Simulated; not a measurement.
## BaNiPt in the AlB2 type: phonon-mediated transition temperature

Aim: the phonon-mediated transition temperature of BaNiPt in the AlB2 type at ambient pressure, over a range of μ*. The cell shown first is a relaxed one, from steps not shown here.

Method: DFT PBEsol, scalar-relativistic, plane waves, PAW; PAW set soft_1.

The structure was built from a prototype and need not be the compound's stable phase.

### Step 1. The cell after earlier relaxation steps

Symmetry: P-6m2, No. 187, hexagonal system. The conventional cell has a = 4.171 Å, b = 4.171 Å, c = 4.548 Å, α = 90.00°, β = 90.00°, γ = 120.00°. Nearest to Ba lie 6 Pt at 3.31 Å and 6 Ni at 3.31 Å. Pt has 3 Ni at 2.41 Å and 6 Ba at 3.31 Å nearest. Ni has 3 Pt at 2.41 Å and 6 Ba at 3.31 Å nearest. Farther neighbours are not listed.

### Step 2. Electron–phonon run: q 3×3×2, k 6×6×6, scattering 12×12×8

The run that gives the couplings also evaluates McMillan's and Allen and Dynes's formulas and, where asked, the Eliashberg equations, over a range of μ*.

Input file input.yaml:

```yaml
crystal:
  lattice:
    - [4.1712653537, -2.6107e-06, 0.0]
    - [-2.0856304159, 3.6124230676, 0.0]
    - [0.0, 0.0, 4.5482252465]
  atoms:
    - { symbol: Ba, position: [0.0, 0.0, 0.0] }
    - { symbol: Pt, position: [0.3333333333, 0.6666666667, 0.5] }
    - { symbol: Ni, position: [0.6666666667, 0.3333333333, 0.5] }
kpoints:
  mp_grid: { grid: [6, 6, 6] }
hamiltonian:
  xc: pbesol
  pseudopotentials: { kind: paw, paw: { folder: soft_1 }, xc_functional: pbe }
scf:
  occupations: { method: methfessel_paxton, width: 0.2 }
output:
  eigenvalues: true
phonons:
  method: dfpt
  qmesh: [3, 3, 2]
  temperatures: { t_max: 1000, t_step: 50 }
  qpath:
    path:
      - [[0.0, 0.0, 0.0], [0.5, 0.0, 0.0], [0.33333333, 0.33333333, 0.0], [0.0, 0.0, 0.0], [0.0, 0.0, 0.5], [0.5, 0.0, 0.5], [0.33333333, 0.33333333, 0.5], [0.0, 0.0, 0.5]]
      - [[0.5, 0.0, 0.5], [0.5, 0.0, 0.0]]
      - [[0.33333333, 0.33333333, 0.5], [0.33333333, 0.33333333, 0.0]]
    npoints: 10
  electrical_resistivity:
    mesh: [12, 12, 8]
    temperatures: [20.0, 50.0, 77.0, 100.0, 150.0, 200.0, 300.0, 400.0, 600.0, 800.0]
  superconductivity: { mesh: [12, 12, 8] }
```

Command:

```bash
> dft run input.yaml --threads 4 --pin off --max-ram 12288MiB --backend cpu --events-out ev --progress --plain --runs-dir out
```

Numbers of over 12 decimals in the logs are rounded to 6 here.

The program printed:

```text
Warning: phonons: the dynamical matrix that this run interpolates holds no multipole term above the dipole-dipole one, and a site of this crystal is no centre of inversion, so its interpolated transverse optical and acoustic branches and sound speeds can stay off near Gamma, and the density of states and the thermodynamics with them. What a run solves at a wave vector of phonons.qpoints, Gamma apart, where the deck admits one, is free of this, and under fd what a larger phonons.supercell samples
Engine: dft, x86_64-unknown-linux-gnu
Pseudopotentials: kind: paw
Pseudopotential: Ba, paw, valence charge 10, recommended cutoff 420 eV (normal), soft_1/Ba.paw
Pseudopotential: Pt, paw, valence charge 18, recommended cutoff 420 eV (normal), soft_1/Pt.paw
Pseudopotential: Ni, paw, valence charge 18, recommended cutoff 420 eV (normal), soft_1/Ni.paw
Functional definition: PBEsol
  exchange = pbesol_x
  correlation = pbesol_c
Crystal: 3 atoms, lattice volume = 68.534 Å³
Basis set: ecut = 420 eV, 1305 PW (Γ), exchange–correlation on 60×60×64 points (8 copies of the dense FFT grid, shifted against one another)
Bands: 28, of which v1, the nominal top of the filled ones, is band 23 counted from 1 (22 counted from 0)
Symmetry: 12 space group operations
k-points: 28 of 216 (time reversal used)
Non-local potential: Ba, projectors of the file, l = 0: 3, l = 1: 2, l = 2: 2, l = 3: 2
Non-local potential: Pt, projectors of the file, l = 0: 3, l = 1: 2, l = 2: 2, l = 3: 1
Non-local potential: Ni, projectors of the file, l = 0: 3, l = 1: 2, l = 2: 3, l = 3: 1
PAW form: soft (Blöchl's): semilocal exchange-correlation on the pseudo side does not see the compensation charge
PAW frozen core: Ba, regenerated for the run's functional, and the local potential with it (the file was generated under x = pbe(κ = 0.804, μ = 0.219515), c = pbe(β = 0.066725))
PAW frozen core: Pt, regenerated for the run's functional, and the local potential with it (the file was generated under x = pbe(κ = 0.804, μ = 0.219515), c = pbe(β = 0.066725))
PAW frozen core: Ni, regenerated for the run's functional, and the local potential with it (the file was generated under x = pbe(κ = 0.804, μ = 0.219515), c = pbe(β = 0.066725))
PAW one-centre angular grid: Ba, 194 points (default); XC on 64 Gauss nodes
PAW one-centre angular grid: Pt, 590 points (default); XC on 64 Gauss nodes
PAW one-centre angular grid: Ni, 590 points (default); XC on 64 Gauss nodes
Initial density: superposition of atomic densities (chi_scale 0.1, normalization cell, long waves kept (reshape's long-wave potential 0.00 eV rms))
Initial wavefunctions: pseudopotential atomic-orbital guess
Functional: x = pbesol(κ = 0.804, μ = 0.123457), c = pbesol(β = 0.046)
SCF iter   1: F=—  HF=-24062.872963 eV  |F-HF|=—  |Δ(HF+E_count)|=         —  Δρ=2.49e-1  dr2=7.46e1  ethr=3.10e-3  ⟨swp⟩=7.9  Hψ=3891  notcnv=0
preconditioner: auto → Kerker (q_TF=auto, 2.553 Å⁻¹)  [metal: Δε(μ)=0.079 eV  Ē_g=7.362 eV  σ=0.200 eV  W_gap=0.33  n_scr=20 (ndim 8)  ℏωp=23.7 eV  f_vac=0.000  D(μ)=3.97/eV (n_scr^D=28)]
SCF iter   2: F=—  HF=-24056.649103 eV  |F-HF|=—  |Δ(HF+E_count)|=    6.22e0  S|Δr|=    0.00e0  Δρ=1.11e-1  dr2=1.72e1  ethr=3.10e-3  ⟨swp⟩=3.1  Hψ=1811  notcnv=0
SCF iter   3: F=—  HF=-24054.368981 eV  |F-HF|=—  |Δ(HF+E_count)|=    2.28e0  S|Δr|=    0.00e0  Δρ=2.34e-2  dr2=9.43e-1  ethr=3.10e-3  ⟨swp⟩=3.3  Hψ=1840  notcnv=0  defer=4
SCF iter   4: F=—  HF=-24054.251998 eV  |F-HF|=—  |Δ(HF+E_count)|=   1.17e-1  S|Δr|=    0.00e0  Δρ=1.61e-2  dr2=3.00e-1  ethr=2.05e-3  ⟨swp⟩=1.9  Hψ=844  notcnv=0  defer=4
SCF iter   5: F=—  HF=-24054.197892 eV  |F-HF|=—  |Δ(HF+E_count)|=   5.41e-2  S|Δr|=    0.00e0  Δρ=1.19e-2  dr2=7.39e-2  ethr=6.53e-4  ⟨swp⟩=2.2  Hψ=1412  notcnv=0  defer=8
SCF iter   6: F=—  HF=-24054.195777 eV  |F-HF|=—  |Δ(HF+E_count)|=   2.11e-3  S|Δr|=    0.00e0  Δρ=1.88e-3  dr2=2.08e-3  ethr=1.61e-4  ⟨swp⟩=2.0  Hψ=914  notcnv=0  defer=8
SCF iter   7: F=—  HF=-24054.195604 eV  |F-HF|=—  |Δ(HF+E_count)|=   1.73e-4  S|Δr|=    0.00e0  Δρ=6.63e-4  dr2=6.46e-4  ethr=4.52e-6  ⟨swp⟩=2.1  Hψ=1078  notcnv=0  defer=8
SCF iter   8: F=—  HF=-24054.195442 eV  |F-HF|=—  |Δ(HF+E_count)|=   1.62e-4  S|Δr|=    0.00e0  Δρ=4.69e-4  dr2=2.42e-4  ethr=1.41e-6  ⟨swp⟩=2.2  Hψ=1015  notcnv=0  defer=8
SCF iter   9: F=—  HF=-24054.195405 eV  |F-HF|=—  |Δ(HF+E_count)|=   3.73e-5  S|Δr|=    0.00e0  Δρ=9.81e-5  dr2=9.20e-6  ethr=5.25e-7  ⟨swp⟩=2.3  Hψ=1047  notcnv=0  defer=8
SCF iter  10: F=—  HF=-24054.195437 eV  |F-HF|=—  |Δ(HF+E_count)|=   3.18e-5  S|Δr|=    0.00e0  Δρ=2.54e-5  dr2=1.00e-6  ethr=2.00e-8  ⟨swp⟩=2.0  Hψ=1073  notcnv=0  defer=8
[...]
SCF 1 converged in 15 iterations: F = -24054.195456 eV  dr2 = 5.32e-12
  greatest PAW one-centre occupation: 1.001 electrons in one spin orbital (limit 2), on the Ni atom at site 2 (counted from 0), in its partial waves of l = 1
Initial density: read from a saved state, or passed on in memory by an earlier SCF of this step, an earlier step, the calling program or the single point that the run made first
[...]
eigensolver tolerance schedule: the retry pair's looser diagonalisation over-reported the residual by 1090730.00 of it (diagonalisation noise at an unbounded share of the residual, at the tolerance the schedule requests for it); recorded, not acted on — ethr = c·dr2/N_el stays at c = 1.0e-1
preconditioner: auto → Kerker (q_TF=auto, 2.553 Å⁻¹)  [metal: Δε(μ)=0.068 eV  Ē_g=7.207 eV  σ=0.200 eV  W_gap=0.28  n_scr=20 (ndim 8)  ℏωp=23.7 eV  f_vac=0.000  D(μ)=1.41/eV (n_scr^D=8)]
[...]
SCF 2 converged in 6 iterations: F = -24054.195456 eV  dr2 = 2.64e-12
phonons: the bands overlap, so this run is a metal and interpolates without the dipole-dipole term. If the crystal is really an insulator or semiconductor, its LO-TO splitting is missing
NSCF: frozen V_eff on 28 k-points
WARN: eigensolver did not converge (k=12): 1 band(s) unlocked after 20 sweeps at ethr=1.67e-12 eV (storage-precision floor; scheduled 1.00e-12 eV) (lowest unlocked band 27, counted from 0; max residual 7.21e-5 eV among the unlocked bands, 7.21e-5 eV over every band; other slots of this pass that fall short are told together in one closing line; warning suppressed until the next SCF loop or pass starts)
WARN: eigensolver did not converge in 2 slots of this pass, the one above among them; of largest residual over every band (k=12): 1 band(s) unlocked (lowest unlocked band 27, counted from 0; max residual 7.21e-5 eV among the unlocked bands, 7.21e-5 eV over every band); of lowest unlocked band (k=12): band 27
NSCF: frozen V_eff on 80 k-points
[...]
zero-point energy: 0.068400 eV/cell   skipped modes (ω ≤ 0): 3   left out of the sums: 7.35e-5 of the cell's modes: C_V's classical limit lies that fraction below 3 k_B per atom; for a crystal, a wire or a layer, F and S can be off by more, and a phonons.interpolated_qmesh denser along its periods is the remedy for the sampling
--- Electrical resistivity: potentials and phonons of a 3×3×2 supercell ---
  scattering by harmonic phonons alone, with no dipole-dipole term; scattering by other electrons, impurities, surfaces and spin disorder is left out, and so is spin–orbit coupling
  the resistivity is that of a variational response, whose dependence on the energy is improved iteratively
  at the Fermi level of each mesh (of a tensor a third of its trace):
           mesh   spin    states/(eV spin)  plasma energy (eV)         λ      λ_tr    ħω_log (meV)
        12×12×8                     0.2664              1.6814    0.0732    0.0757          12.646
          6×6×4                     0.1564              1.4485    0.0384    0.0380          13.586
  resistivity on the deck's mesh, µΩ·cm:
     T (K)       trace/3  mesh converged            xx            yy            zz    lowest order   relaxation time
     20.00     1.7104e-1              no     1.7420e-1     1.7420e-1     1.6473e-1       2.9008e-1         1.7181e-1
     50.00      2.6860e0              no      2.5704e0      2.5704e0      2.9171e0        2.9983e0          2.4777e0
     77.00      5.7658e0              no      5.5076e0      5.5076e0      6.2821e0        6.0901e0          5.3251e0
    100.00      8.4598e0              no      8.1210e0      8.1210e0      9.1373e0        8.8327e0          7.8416e0
    150.00      1.4253e1              no      1.3809e1      1.3809e1      1.5141e1        1.4909e1          1.3288e1
    200.00      1.9893e1              no      1.9395e1      1.9395e1      2.0888e1        2.1161e1          1.8607e1
    300.00      3.0196e1              no      2.9763e1      2.9763e1      3.1064e1        3.4482e1          2.8328e1
    400.00      3.7790e1              no      3.7674e1      3.7674e1      3.8022e1        4.9132e1          3.5464e1
    600.00      4.4083e1              no      4.4636e1      4.4636e1      4.2977e1        8.1149e1          4.1338e1
    800.00      4.5011e1              no      4.5863e1      4.5863e1      4.3306e1        1.1516e2          4.2156e1
  mean free path at 20 K (of a tensor a third of its trace): 6090 nm by what each carries, 4343 by the Fermi surface alone
  Hall coefficient in a weak field at 20 K (a third of the trace): -1.861e-9 m³/C (as a tensor it moves by 21.7 % between the two finest meshes); by each state's relaxation time: -1.524e-9 m³/C; by a constant relaxation time: -1.390e-9 m³/C
  mean free path at 50 K (of a tensor a third of its trace): 317 nm by what each carries, 272 by the Fermi surface alone
  mean free path at 77 K (of a tensor a third of its trace): 146 nm by what each carries, 126 by the Fermi surface alone
  mean free path at 100 K (of a tensor a third of its trace): 100 nm by what each carries, 86.3 by the Fermi surface alone
  mean free path at 150 K (of a tensor a third of its trace): 61.1 nm by what each carries, 51.3 by the Fermi surface alone
  mean free path at 200 K (of a tensor a third of its trace): 45.0 nm by what each carries, 36.8 by the Fermi surface alone
  mean free path at 300 K (of a tensor a third of its trace): 32.6 nm by what each carries, 24.3 by the Fermi surface alone
  mean free path at 400 K (of a tensor a third of its trace): 31.1 nm by what each carries, 19.5 by the Fermi surface alone
  Hall coefficient in a weak field at 400 K (a third of the trace): -4.026e-9 m³/C (how far it moves between the two finest meshes is not known); by each state's relaxation time: -3.643e-9 m³/C; by a constant relaxation time: -1.549e-9 m³/C
  mean free path at 600 K (of a tensor a third of its trace): 35.8 nm by what each carries, 16.8 by the Fermi surface alone
  Hall coefficient in a weak field at 600 K (a third of the trace): -5.808e-9 m³/C (how far it moves between the two finest meshes is not known); by each state's relaxation time: -5.462e-9 m³/C; by a constant relaxation time: -1.730e-9 m³/C
  mean free path at 800 K (of a tensor a third of its trace): 37.2 nm by what each carries, 16.5 by the Fermi surface alone
  Hall coefficient in a weak field at 800 K (a third of the trace): -6.255e-9 m³/C (how far it moves between the two finest meshes is not known); by each state's relaxation time: -6.006e-9 m³/C; by a constant relaxation time: -1.946e-9 m³/C
  the resistivity times a path that all electrons share, by the Fermi surface of the deck's mesh alone (a third of the trace): 7.374e-15 Ω·m²
  not converged in the mesh (λ; λ_tr; the resistivity at 20 K by 66.90 %; the resistivity at 50 K by 45.35 %; the resistivity at 77 K by 37.98 %; the resistivity at 100 K by 35.74 %; the resistivity at 150 K by 35.02 %; the resistivity at 200 K by 34.06 %; the resistivity at 300 K by 36.59 %; the resistivity at 400 K by 37.54 %; the resistivity at 600 K by 36.32 %; the resistivity at 800 K by 28.22 %): between neighb [...]
  vibrations of 18 cells: unjudged by the run; compare a larger repeat
  the changes of the potential over all sites missed a rigid shift's by 0.00 % (the site terms' by 0.00 %)
  at the force constants' own smearing the fine mesh and the k-points of their solves give squared frequencies that differ by 5.7 % of the larger at the most, at (0, 0, -0.5)
--- Superconductivity: potentials and phonons of a 3×3×2 supercell ---
           mesh         λ    ħω_log (meV)  μ* declared at (meV)
        12×12×8    0.0732          12.646               17.538
          6×6×4    0.0384          13.586               18.034
  λ by the species' shares of the modes' patterns: Ba 0.0246, Pt 0.0265, Ni 0.0220
  with the Fermi level up to 31.5 meV (the hardest mode) off, states and modes as they are: density of states 0.2316 to 0.3430 /eV of one spin and cell, λ 0.0652 to 0.0834
  transition temperature on the deck's mesh (K), isotropic and anisotropic, restricted to the Fermi surface (FSR) and over the full bandwidth (FBW), and the last with the density of states resolved in a narrower window:
        μ*   McMillan   Allen–Dynes      iso. FSR      iso. FBW    aniso. FSR    aniso. FBW  narrow window
      0.08          -             -    none_found    none_found    none_found    none_found     none_found
      0.10          -             -    none_found    none_found    none_found    none_found     none_found
      0.12          -             -    none_found    none_found    none_found    none_found     none_found
      0.13          -             -    none_found    none_found    none_found    none_found     none_found
      0.14          -             -    none_found    none_found    none_found    none_found     none_found
      0.16          -             -    none_found    none_found    none_found    none_found     none_found
      0.20          -             -    none_found    none_found    none_found    none_found     none_found
  none_found: no transition down to 0.1 K
  isotope coefficients −∂ln Tc/∂ln M under μ* = 0.13, the force constants as they are, of the isotropic transitions restricted to the Fermi surface and over the full bandwidth: Ba - and -, Pt - and -, Ni - and -
  not converged in the mesh (λ): between neighbouring meshes, the two finest first, λ moves by 47.56 % and the anisotropic transition temperature over the full bandwidth at μ* = 0.13 by nothing (neither mesh has one); converged means that the two finest part by at most 2.00 % and 5.00 %
  vibrations of 18 cells: unjudged by the run; compare a larger repeat
  the changes of the potential over all sites missed a rigid shift's by 0.00 % (the site terms' by 0.00 %)
  at the force constants' own smearing the fine mesh and the k-points of their solves give squared frequencies that differ by 5.7 % of the larger at the most, at (0, 0, -0.5)
[key lines of the parts left out:]
SCF converged after 15 iterations
Free energy (F): -24054.195456 eV
Fermi energy:    12.728407 eV
```

It took 9.9 min on 4 threads of Intel Xeon Platinum 8488C (Sapphire Rapids), shared host; peak memory 6.3 GiB; 37 min of CPU time.

This run has no spin polarisation, although Ni can carry a moment.

Numbers from this step:

* volume per atom: 22.84 Å³/atom
* metallic on mesh: yes
* gap on the k-mesh: 0 eV
* zero point energy: 0.06840 eV/cell
* share of imaginary modes in the plain interpolation between solved wavevectors: 0
* highest frequency, solved or plainly interpolated: 254.1 cm⁻¹
* Debye temperature (second moment): 260 K
* resistivity at 300 K: 30.2 μΩ cm, mean of the axes
* coupling constant λ: 0.07318
* density of states at the Fermi level: 0.2664 states/eV a spin and cell
* log mean phonon energy ħω_log: 12.65 meV
* transport coupling constant λ_tr: 0.07809, 0.07809, 0.07088 (xx, yy, zz)
* Drude plasma energy: 1.722, 1.722, 1.597 eV (xx, yy, zz)
* resistivity times mean free path: 60.78, 60.78, 99.66 × 10⁻¹⁶ Ω m² (xx, yy, zz)
* second-moment phonon energy ħω₂: 17.54 meV

Transition temperatures:

```csv
μ*
0.08
0.1
0.12
0.13
0.14
0.16
0.2
```

[end of part 1 of 2]

[Logs are printed without paths, hosts, clocks, repeated set-up lines and the standing remarks that a program may print on its own settings, such as how far it seeks lower states.]

[Hosts, paths, dates, database ids (printed as entryN), source tags and the programs' standing remarks are cut or masked in the printed files.]
